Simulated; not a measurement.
# What BeCl2 (model cell, started as fluorite) distorts into

Aim: this structure of BeCl2 (model cell, started as fluorite) is to be tested for unstable modes, and one is followed downhill.

Calculated with an electronic-structure code; DFT PBEsol, scalar-relativistic, plane waves, PAW; PAW set soft_1.

The structure was built from a prototype and need not be the compound's stable phase.

### Step 1. Set-up

The structure is cubic, space group Fm-3m (No. 225). The conventional cell has a = 5.921 Å, b = 5.921 Å, c = 5.921 Å, α = 90.00°, β = 90.00°, γ = 90.00°. Nearest to Be lie 8 Cl at 2.56 Å. Nearest to Cl lie 4 Be at 2.56 Å. Farther neighbours and most contacts between anions are not listed.

### Step 2. The dispersion

The cell comes from relaxations at this level that are not shown. Stability and thermal properties need the whole zone. Linear response on a 4×4×4 q mesh gives force constants as far as a supercell of that size would, and the tensors from the zone-centre run are typed in so that the long-range dipole term is interpolated apart.

input.yaml reads:

```yaml
crystal:
  lattice:
    - [0.0, 2.960324773, 2.960324773]
    - [2.960324773, 0.0, 2.960324773]
    - [2.960324773, 2.960324773, 0.0]
  atoms:
    - { symbol: Be, position: [0.0, 0.0, 0.0] }
    - { symbol: Cl, position: [0.25, 0.25, 0.25] }
    - { symbol: Cl, position: [0.75, 0.75, 0.75] }
kpoints:
  mp_grid: { grid: [8, 8, 8] }
hamiltonian:
  xc: pbesol
  pseudopotentials: { kind: paw, paw: { folder: soft_1 }, xc_functional: pbe }
scf:
  occupations: { method: fixed }
output:
  eigenvalues: true
phonons:
  method: dfpt
  qmesh: [4, 4, 4]
  temperatures: { t_max: 1000, t_step: 50 }
  qpath:
    path:
      - [[0.0, 0.0, 0.0], [0.5, 0.0, 0.5], [0.625, 0.25, 0.625]]
      - [[0.375, 0.375, 0.75], [0.0, 0.0, 0.0], [0.5, 0.5, 0.5], [0.5, 0.25, 0.75], [0.5, 0.0, 0.5]]
    npoints: 10
  non_analytic_term:
    high_frequency_dielectric_tensor: [[4.5976, 0.0, 0.0], [0.0, 4.5976, 0.0], [0.0, 0.0, 4.5976]]
    born_effective_charges:
      - { species: Be, tensor: [[2.9149, 0.0, 0.0], [0.0, 2.9149, 0.0], [0.0, 0.0, 2.9149]] }
      - { species: Cl, tensor: [[-1.4575, 0.0, 0.0], [0.0, -1.4575, 0.0], [0.0, 0.0, -1.4575]] }
      - { species: Cl, tensor: [[-1.4575, 0.0, 0.0], [0.0, -1.4575, 0.0], [0.0, 0.0, -1.4575]] }
    source: "zone-centre run at this cell"
```

Started as:

```
$ dft run input.yaml --threads 4 --pin off --max-ram 10240MiB --backend cpu --events-out ev --progress --plain --runs-dir out
```

Numbers of over 12 decimals in the logs are rounded to 6 here.

The log of the run:

```text
Warning: phonons: the dynamical matrix that this run interpolates holds no multipole term above the dipole-dipole one, and a site of this crystal is no centre of inversion, so its interpolated transverse optical and acoustic branches and sound speeds can stay off near Gamma, and the density of states and the thermodynamics with them. What a run solves at a wave vector of phonons.qpoints, Gamma apart, where the deck admits one, is free of this, and under fd what a larger phonons.supercell samples
Engine: dft, x86_64-unknown-linux-gnu
Pseudopotentials: kind: paw
Pseudopotential: Be, paw, valence charge 2, recommended cutoff 420 eV (normal), soft_1/Be.paw
Pseudopotential: Cl, paw, valence charge 7, recommended cutoff 420 eV (normal), soft_1/Cl.paw
Functional definition: PBEsol
  exchange = pbesol_x
  correlation = pbesol_c
Crystal: 3 atoms, lattice volume = 51.886 Å³
Basis set: ecut = 420 eV, 965 PW (Γ), exchange–correlation on 60×60×60 points (8 copies of the dense FFT grid, shifted against one another)
Bands: 12, of which v1, the nominal top of the filled ones, is band 8 counted from 1 (7 counted from 0)
Symmetry: 48 space group operations
k-points: 29 of 512
Non-local potential: Be, projectors of the file, l = 0: 2, l = 1: 2, l = 2: 1
Non-local potential: Cl, projectors of the file, l = 0: 2, l = 1: 2, l = 2: 1
PAW form: soft (Blöchl's): semilocal exchange-correlation on the pseudo side does not see the compensation charge
PAW frozen core: Be, regenerated for the run's functional, and the local potential with it (the file was generated under x = pbe(κ = 0.804, μ = 0.219515), c = pbe(β = 0.066725))
PAW frozen core: Cl, regenerated for the run's functional, and the local potential with it (the file was generated under x = pbe(κ = 0.804, μ = 0.219515), c = pbe(β = 0.066725))
PAW one-centre angular grid: Be, 110 points (default); XC on 64 Gauss nodes
PAW one-centre angular grid: Cl, 110 points (default); XC on 64 Gauss nodes
Initial density: superposition of atomic densities (chi_scale 0.1, normalization cell, long waves kept (reshape's long-wave potential 0.00 eV rms))
Initial wavefunctions: pseudopotential atomic-orbital guess
Functional: x = pbesol(κ = 0.804, μ = 0.123457), c = pbesol(β = 0.046)
SCF iter   1: F=—  HF=-2213.327184 eV  |F-HF|=—  |Δ(HF+E_count)|=         —  Δρ=2.76e-2  dr2=5.98e-1  ethr=3.10e-3  ⟨swp⟩=5.3  Hψ=2081  notcnv=0  defer=24
preconditioner: auto → none  [insulator: Δε(μ)=2.437 eV  Ē_g=11.608 eV  n_scr=14 (ndim 8)  ℏωp=20.6 eV  f_vac=0.003  ε∞_Penn≈4.2]
SCF iter   2: F=—  HF=-2213.160932 eV  |F-HF|=—  |Δ(HF+E_count)|=   1.66e-1  Δρ=1.17e-2  dr2=4.49e-2  ethr=3.10e-3  ⟨swp⟩=2.8  Hψ=854  notcnv=0  defer=43
SCF iter   3: F=—  HF=-2213.155064 eV  |F-HF|=—  |Δ(HF+E_count)|=   5.87e-3  Δρ=4.81e-3  dr2=7.97e-3  ethr=2.81e-4  ⟨swp⟩=2.9  Hψ=599  notcnv=0  defer=51
SCF iter   4: F=—  HF=-2213.155139 eV  |F-HF|=—  |Δ(HF+E_count)|=   7.48e-5  Δρ=9.87e-4  dr2=3.68e-4  ethr=4.98e-5  ⟨swp⟩=2.0  Hψ=417  notcnv=0  defer=51
SCF iter   5: F=—  HF=-2213.155217 eV  |F-HF|=—  |Δ(HF+E_count)|=   7.82e-5  Δρ=1.00e-4  dr2=2.47e-6  ethr=2.30e-6  ⟨swp⟩=3.0  Hψ=642  notcnv=0  defer=52
SCF iter   6: F=—  HF=-2213.155224 eV  |F-HF|=—  |Δ(HF+E_count)|=   7.37e-6  Δρ=2.53e-5  dr2=2.06e-7  ethr=1.55e-8  ⟨swp⟩=2.3  Hψ=553  notcnv=0
SCF iter   7: F=—  HF=-2213.155219 eV  |F-HF|=—  |Δ(HF+E_count)|=   5.70e-6  Δρ=8.63e-6  dr2=1.62e-8  ethr=1.29e-9  ⟨swp⟩=1.8  Hψ=483  notcnv=0
SCF iter   8: F=—  HF=-2213.155219 eV  |F-HF|=—  |Δ(HF+E_count)|=   4.23e-9  Δρ=2.98e-7  dr2=2.14e-11  ethr=1.01e-10  ⟨swp⟩=1.6  Hψ=451  notcnv=0
SCF iter   9: F=-2213.155219 eV  HF=-2213.155219 eV  |F-HF|=4.55e-13  |Δ(HF+E_count)|=  7.28e-11  Δρ=1.12e-7  dr2=2.90e-12  ethr=1.00e-12  ⟨swp⟩=7.5  Hψ=2118  notcnv=0
SCF 1 converged in 9 iterations: F = -2213.155219 eV  dr2 = 2.90e-12
  greatest PAW one-centre occupation: 0.909 electrons in one spin orbital (limit 2), on the Cl atom at site 2 (counted from 0), in its partial waves of l = 0
NSCF: frozen V_eff on 29 k-points
NSCF: frozen V_eff on 59 k-points
DFPT response loops at q = (0, 0, 0) (fractional): preconditioner auto → none (the input reference at scf.mixing.eps_inf says where Resta's filter doesn't serve); β = 0.50; Broyden in place of MSR1
NSCF: frozen V_eff on 576 k-points
DFPT response loops at q = (0, 0, 0.25) (fractional): mixed as the last ones told, above
NSCF: frozen V_eff on 300 k-points
DFPT response loops at q = (0, 0, -0.5) (fractional): preconditioner auto → Resta (q_TF=auto, 2.243 Å⁻¹)  ε∞=5.6 (no band partly filled); β = 1.00, the filter's whole step (`scf.mixing.beta` (0.50) is not read by the response loops at its default; to damp them type it under 1.00, their step now; it binds the ground state too); Broyden in place of MSR1
NSCF: frozen V_eff on 328 k-points
DFPT response loops at q = (0, 0.25, 0.25) (fractional): preconditioner auto → none (the input reference at scf.mixing.eps_inf says where Resta's filter doesn't serve); β = 0.50; Broyden in place of MSR1
NSCF: frozen V_eff on 1024 k-points
DFPT response loops at q = (0, 0.25, -0.5) (fractional): preconditioner auto → Resta (q_TF=auto, 2.243 Å⁻¹)  ε∞=5.6 (no band partly filled); β = 1.00, the filter's whole step (`scf.mixing.beta` (0.50) is not read by the response loops at its default; to damp them type it under 1.00, their step now; it binds the ground state too); Broyden in place of MSR1
NSCF: frozen V_eff on 576 k-points
DFPT response loops at q = (0, 0.25, -0.25) (fractional): mixed as the last ones told, above
NSCF: frozen V_eff on 190 k-points
DFPT response loops at q = (0, -0.5, -0.5) (fractional): mixed as the last ones told, above
NSCF: frozen V_eff on 328 k-points
DFPT response loops at q = (0.25, -0.5, -0.25) (fractional): mixed as the last ones told, above
SCF converged after 9 iterations
Free energy (F): -2213.155219 eV
Harris-Foulkes:  -2213.155219 eV  (|F-HF|=4.55e-13)
Internal energy: -2213.155219 eV  (E = F + TS)
E sigma→0 (E₀):  -2213.155219 eV
Fermi energy:    5.029420 eV
--- Per-component energies (eV) ---
  E_band       = -17.191855
  E_kinetic    = 322.571150
  E_local      = -408.778625  (includes V_loc(G=0)·N_el)
  E_nonlocal   = 66.370954
  E_hartree    = 130.555463
  E_xc         = -231.725889
  E_vxc        = -251.308996  (∫ρ·V_xc dr)
  E_paw        = -1339.142650  (= ΣΔE_a)
  E_vpaw       = -7.157497  (= ΣTr[D̂ρ^β])
  E_aug_tail   = 0.000248  (compensation charges beyond the density's cutoff)
  E_ewald      = -753.172265
  E_core_change = 0.166396  (= ΣΔE_core)
  E_smearing   = -0.000000  (= −TS)
  E_closure    = -0.000000  (closes the sum)
  Σ components = -2213.155219   (vs F -2213.155219, Δ=0.00e0)
--- Band table (eV; the first three rows and the last of 29) ---
  k-point 0: bands = [... 4 lower, 1.1868, 3.4621, 3.4621, 3.4621, 6.9798, 8.4281, 8.4281, 8.4281]
  k-point 1: bands = [... 4 lower, 1.1977, 3.0875, 3.2820, 3.2820, 7.5430, 8.6726, 8.6726, 8.6805]
  k-point 2: bands = [... 4 lower, 1.2542, 2.4016, 2.8438, 2.8438, 8.3687, 9.3563, 9.3563, 9.7560]
  k-point 28: bands = [... 4 lower, 1.7273, 1.7273, 4.6729, 4.7847, 8.2719, 10.2668, 11.3863, 11.3863]
--- Phonons (Γ-DFPT): 2 representative perturbations + reference (Σ response iterations 6) ---
  ASR residual: 8.246e-5 → 0.000e0 eV/Å²; symmetrization residual: 1.242e-7 eV/Å²
  ASR residual per site (eV/Å²): 7.22e-5 8.25e-5 8.25e-5
  Γ frequencies (cm⁻¹): -291.76 -291.76 -291.76 0.00 0.00 0.00 219.28 219.28 219.28
--- Phonons (arbitrary-q DFPT): 8 irreducible q on the 4×4×4 mesh ---
  q = [0.0000, 0.0000, 0.0000] (star 1, of the zone-centre solve; hermiticity 6.60e-8, symmetrization 1.50e-13): -291.76 -291.76 -291.76 -0.00 0.00 0.00 219.28 219.28 219.28
  q = [0.0000, 0.0000, 0.2500] (star 8, 2 solved perturbations on 288 of 512 k-point pairs; hermiticity 6.16e-8, symmetrization 2.72e-13): -310.46 -310.46 -123.29 107.46 107.46 195.14 216.82 216.82 320.77
  q = [0.0000, 0.0000, -0.5000] (star 4, 2 solved perturbations on 150 of 512 k-point pairs; hermiticity 5.41e-8, symmetrization 3.50e-13): -326.71 -326.71 -221.96 166.56 166.56 193.12 200.97 200.97 292.03
  q = [0.0000, 0.2500, 0.2500] (star 6, 4 solved perturbations in 528 linear systems a pass and spin channel, the states on 164 of 512 k-point pairs; hermiticity 1.64e-7, symmetrization 2.07e-14): -323.62 -323.62 -131.08 -131.08 -54.13 227.84 263.30 263.30 381.90
  q = [0.0000, 0.2500, -0.5000] (star 24, 4 solved perturbations in 1600 linear systems a pass and spin channel, the states on 512 of 512 k-point pairs; hermiticity 4.53e-8, symmetrization 1.13e-13): -330.11 -308.21 -209.68 -170.25 -118.27 236.56 264.21 273.74 301.52
  q = [0.0000, 0.2500, -0.2500] (star 12, 4 solved perturbations in 904 linear systems a pass and spin channel, the states on 288 of 512 k-point pairs; hermiticity 4.41e-8, symmetrization 1.43e-13): -316.68 -311.32 -182.46 -140.36 112.48 198.19 220.13 246.90 303.59
  q = [0.0000, -0.5000, -0.5000] (star 3, 4 solved perturbations in 308 linear systems a pass and spin channel, the states on 95 of 512 k-point pairs; hermiticity 5.66e-8, symmetrization 7.10e-14): -333.81 -333.81 -271.46 -197.88 -197.88 286.23 286.23 311.55 383.43
  q = [0.2500, -0.5000, -0.2500] (star 6, 4 solved perturbations in 502 linear systems a pass and spin channel, the states on 164 of 512 k-point pairs; hermiticity 7.99e-8, symmetrization 4.95e-14): -328.64 -236.04 -228.92 -225.76 -225.76 237.15 237.15 295.52 305.48
  sum rule: each row above includes the acoustic sum rule's correction from the zone centre's row sums; it moved no ω² by more than (1.48 cm⁻¹)²
  mesh force constants: q→R imaginary residual 1.98e-17; ASR residual 8.246e-5 → 0.000e0 eV/Å²; symmetrization residual 6.661e-15 eV/Å²
  interpolated dispersion: 63 rows × 9 modes
  density of states and harmonic sums: on the 20×20×20 q-mesh, interpolated from the force constants of a 4×4×4 supercell (with the dipole–dipole term of supplied tensors)
  largest difference from the sums on the solved wave vectors: F 2.28e-2 eV, S 2.85e-5 and C_V 7.93e-6 eV/K
  zero-point energy: 0.068550 eV/cell   skipped modes (ω ≤ 0): 1105, of them read as no rigid motion or as one in doubt: 1102 (4.387e0 modes/cell left out, lowest -333.96 cm⁻¹)   left out of the sums: 4.87e-1 of the cell's modes: C_V's classical limit lies that fraction below 3 k_B per atom; for a crystal, a wire or a layer, F and S can be off by more, and a phonons.interpolated_qmesh denser along its periods is the remedy for the sampling
```

Run time: 41 s. Hardware: 4 threads of Intel Xeon Platinum 8488C (Sapphire Rapids), shared host; peak memory 1.1 GiB.

The column dr2 measures how far the density is from self-consistency, as an energy; F and HF (Harris–Foulkes) agree once it is small.

Numbers from this step:

```
gap on the k-mesh                                       : 1.900 eV
volume per atom                                         : 17.30 Å³
sum-rule residual before enforcement                    : 8.25e-5 eV/Å²
lowest frequency on the path                            : -334.0 cm⁻¹
point group                                             : m-3m
highest frequency on the path or at a solved wavevector : 383.4 cm⁻¹
highest optical mode at the zone centre (no LO-TO term) : 219.3 cm⁻¹
lowest optical zone-centre mode                         : -291.8 cm⁻¹
lowest mode on the q mesh (acoustic modes at Γ apart)   : -333.8 cm⁻¹
```

Frequencies (cm⁻¹) solved at each irreducible wavevector; negative means imaginary. Frequencies by wavevector, by row:

| q in reciprocal lattice units | star | mode 1 | mode 2 | mode 3 | mode 4 | mode 5 | mode 6 | mode 7 | mode 8 | mode 9 |
| --- | --- | --- | --- | --- | --- | --- | --- | --- | --- | --- |
| 0 0 0 | 1 | -291.8 | -291.8 | -291.8 | 0 | 0 | 0 | 219.3 | 219.3 | 219.3 |
| 0 0 0.25 | 8 | -310.5 | -310.5 | -123.3 | 107.5 | 107.5 | 195.1 | 216.8 | 216.8 | 320.8 |
| 0 0 -0.5 | 4 | -326.7 | -326.7 | -222 | 166.6 | 166.6 | 193.1 | 201 | 201 | 292 |
| 0 0.25 0.25 | 6 | -323.6 | -323.6 | -131.1 | -131.1 | -54.1 | 227.8 | 263.3 | 263.3 | 381.9 |
| 0 0.25 -0.5 | 24 | -330.1 | -308.2 | -209.7 | -170.2 | -118.3 | 236.6 | 264.2 | 273.7 | 301.5 |
| 0 0.25 -0.25 | 12 | -316.7 | -311.3 | -182.5 | -140.4 | 112.5 | 198.2 | 220.1 | 246.9 | 303.6 |
| 0 -0.5 -0.5 | 3 | -333.8 | -333.8 | -271.5 | -197.9 | -197.9 | 286.2 | 286.2 | 311.6 | 383.4 |
| 0.25 -0.5 -0.25 | 6 | -328.6 | -236 | -228.9 | -225.8 | -225.8 | 237.2 | 237.2 | 295.5 | 305.5 |

Interpolated from a 4×4×4 q mesh, with the LO-TO term (at Γ the limit along the path; where Γ stands inside the path, tables give the limit on arrival). Phonon branches along the path, in cm⁻¹:

```
    point  branch 1  branch 2  branch 3  branch 4  branch 5  branch 6  branch 7  branch 8  branch 9
        Γ      -292      -292         0         0         0       219       219       219       366
  halfway      -324      -324      -131      -131       -54       228       263       263       382
        X      -334      -334      -272      -198      -198       286       286       312       383
  halfway      -334      -321      -265      -201      -185       282       283       311       344
        U      -333      -284      -248      -228      -147       262       270       274       308
jump to K      -333      -284      -248      -228      -147       262       270       274       308
  halfway      -327      -299      -142       -36       166       180       203       236       318
        Γ      -292      -292         0         0         0       219       219       219       366
  halfway      -310      -310      -123       108       108       195       217       217       321
        L      -327      -327      -222       167       167       193       201       201       292
  halfway      -329      -298      -238      -114      -103       209       237       271       295
        W      -329      -236      -229      -226      -226       237       237       296       306
  halfway      -333      -307      -259      -207      -177       267       290       310       311
        X      -334      -334      -272      -198      -198       286       286       312       383
```

The phonon branches as a text plot (rows in cm⁻¹):

```
    368 |**************             ******                     **
    339 |              *         ***      **                  *
    309 |         ***************           ****      ***********
    279 |       ************                    *********   *****
    249 |   *****         *******                   **********
    219 |***   *           ***** ***************  *******
    189 |  * **              *******       ***********
    159 |   *                   **             ****
    129 |    **                *  **         **    *
     99 |  *                 **            **       *
     70 | *                         *     *
     40 |                        *****   *
     10 |*                           ****
    -20 | *                 *        *  *
    -50 |  *   *                *   *    **          *
    -80 |   *                     **       *
   -110 |    **            *   * *          *         *
   -140 |      **         *     *                      *
   -170 |        *      **   ***             **         *   ***
   -199 |        ********   ***                *         * * ****
   -229 |         **     ***                    *************
   -259 |           ********                            *  ******
   -289 |**              ** *   ***********           **    **
   -319 |  **************************      **********************
         Γ           X  U|K            Γ         L        W     X
```

Symmetry leaves 8 wavevectors to solve. The lowest mode among them, the acoustic zeros apart, lies at q = (0, -0.5, -0.5) and is imaginary, 333.8i cm⁻¹, so the energy falls along it.

### Step 3. The mode frozen in, largest atomic shift 0 Å

The mode followed lies at q = (0, -0.5, -0.5) with frequency 333.8i cm⁻¹ and is 2-fold degenerate, the softest among the wavevectors solved. At small amplitude the distorted cell has space group no. 63 by a symmetry search on the positions. The undistorted cell that holds it gives the zero of energy on the same k mesh.

System of this step: BeCl2 (model cell, started as fluorite). Symmetry: Fm-3m, No. 225, cubic system. The conventional cell has a = 5.921 Å, b = 5.921 Å, c = 5.921 Å, α = 90.00°, β = 90.00°, γ = 90.00°. Nearest to Be lie 8 Cl at 2.56 Å. Nearest to Cl lie 4 Be at 2.56 Å. Farther neighbours and most contacts between anions are not listed.

input.yaml reads:

```yaml
crystal:
  lattice:
    - [0.0, -2.960324773, -2.960324773]
    - [0.0, 2.960324773, -2.960324773]
    - [5.920649546, 0.0, 0.0]
  atoms:
    - { symbol: Be, position: [0.5, 0.5, 0.5] }
    - { symbol: Be, position: [0.0, 0.0, 0.0] }
    - { symbol: Cl, position: [0.0, 0.5, 0.75] }
    - { symbol: Cl, position: [0.5, 0.0, 0.25] }
    - { symbol: Cl, position: [0.0, 0.5, 0.25] }
    - { symbol: Cl, position: [0.5, 0.0, 0.75] }
kpoints:
  mp_grid: { grid: [6, 6, 4] }
hamiltonian:
  xc: pbesol
  pseudopotentials: { kind: paw, paw: { folder: soft_1 }, xc_functional: pbe }
scf:
  occupations: { method: gaussian, width: 0.02 }
output:
  forces: true
  stress: true
  eigenvalues: true
```

The log of the run:

```text
[...]
Crystal: 6 atoms, lattice volume = 103.771 Å³
Basis set: ecut = 420 eV, 1963 PW (Γ), exchange–correlation on 60×60×80 points (8 copies of the dense FFT grid, shifted against one another)
Bands: 22, of which v1, the nominal top of the filled ones, is band 16 counted from 1 (15 counted from 0)
Symmetry: 32 space group operations
[...]
k-points: 30 of 144
[...]
k-point 0: bands = [... 12 lower, 3.4624, 4.4561, 4.4561, 5.0298, 6.9294, 6.9798, 8.4280, 8.4281, ... 1 higher]
  k-point 1: bands = [... 12 lower, 3.6256, 4.3104, 4.3104, 4.3207, 7.0693, 7.5200, 8.3035, 8.9873, ... 1 higher]
  k-point 2: bands = [... 12 lower, 3.9721, 3.9721, 3.9721, 3.9721, 7.4310, 7.4310, 8.8214, 8.8214, ... 1 higher]
  k-point 29: bands = [... 12 lower, 4.6732, 4.6732, 4.7850, 4.7850, 8.2719, 8.2719, 10.2668, 10.2668, ... 1 higher]
[key lines of the parts left out:]
SCF converged after 7 iterations
Free energy (F): -4426.309328 eV
Fermi energy:    5.979582 eV
P = ⅓ Tr σ = -0.0046 GPa (-0.046 kbar)
```

It took 0.73 s on 4 threads; peak memory 0.52 GiB; 2.4 s of CPU time.

This step gave:

* pressure: -0.004605 GPa
* energy from the undistorted cell: 0 meV/atom

At this level the gap is 1.90 eV on the k-mesh of the self-consistent run, which can miss the band edges.

(Continued in part 2 of 3.)

[Logs are printed without paths, hosts, clocks, repeated set-up lines and the standing remarks that a program may print on its own settings, such as how far it seeks lower states.]

[Hosts, paths, dates, database ids (printed as entryN), source tags and the programs' standing remarks are cut or masked in the printed files.]
